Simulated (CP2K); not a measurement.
The C K edge of phenolate was computed by TDDFT (CP2K XAS_TDP, aug-cc-pVDZ, TDA) at these levels: PBEh(45%), PBEh(45%) + GW2X and PBEh(60%). The first three lines of C2 (bonded to 2 C and O) with a strength over 0.0015, energy in eV and strength:

| run | first | second | third |
| --- | --- | --- | --- |
| 1 | 286.57 (0.075) | 291.29 (0.003) | 292.33 (0.003) |
| 2 | 288.54 (0.063) | 291.82 (0.002) | 293.34 (0.006) |
| 3 | 282.78 (0.064) | 286.07 (0.002) | 287.58 (0.006) |

**Question.** Which run is which?

Run 1: PBEh(60%) (60 % exact exchange). Run 2: PBEh(45%) + GW2X (45 % exact exchange). Run 3: PBEh(45%) (45 % exact exchange). Self-interaction lifts the core level, so the uncorrected lines rise with the share of exact exchange. The GW2X run keeps the spacings of its parent: 3.28 eV between the first two lines in run 2, 3.29 eV in run 3. Its shift is +5.76 eV, since the Kohn–Sham level at this share of exchange lies that far above the quasiparticle level.

Run times and hardware (CP2K, core-level spectrum, C6H5O, 12 atoms, charge -1, basis aug-cc-pVDZ), all on 2 threads of Arm Neoverse V2, shared host:

| level | runs | wall time |
| --- | --- | --- |
| PBEh(45%), all-electron | 2 | 34 to 75 s each |
| PBEh(60%), all-electron | 1 | 78 s |

[Hosts, paths, dates, database ids (printed as entryN), source tags and the programs' standing remarks are cut or masked in the printed files.]
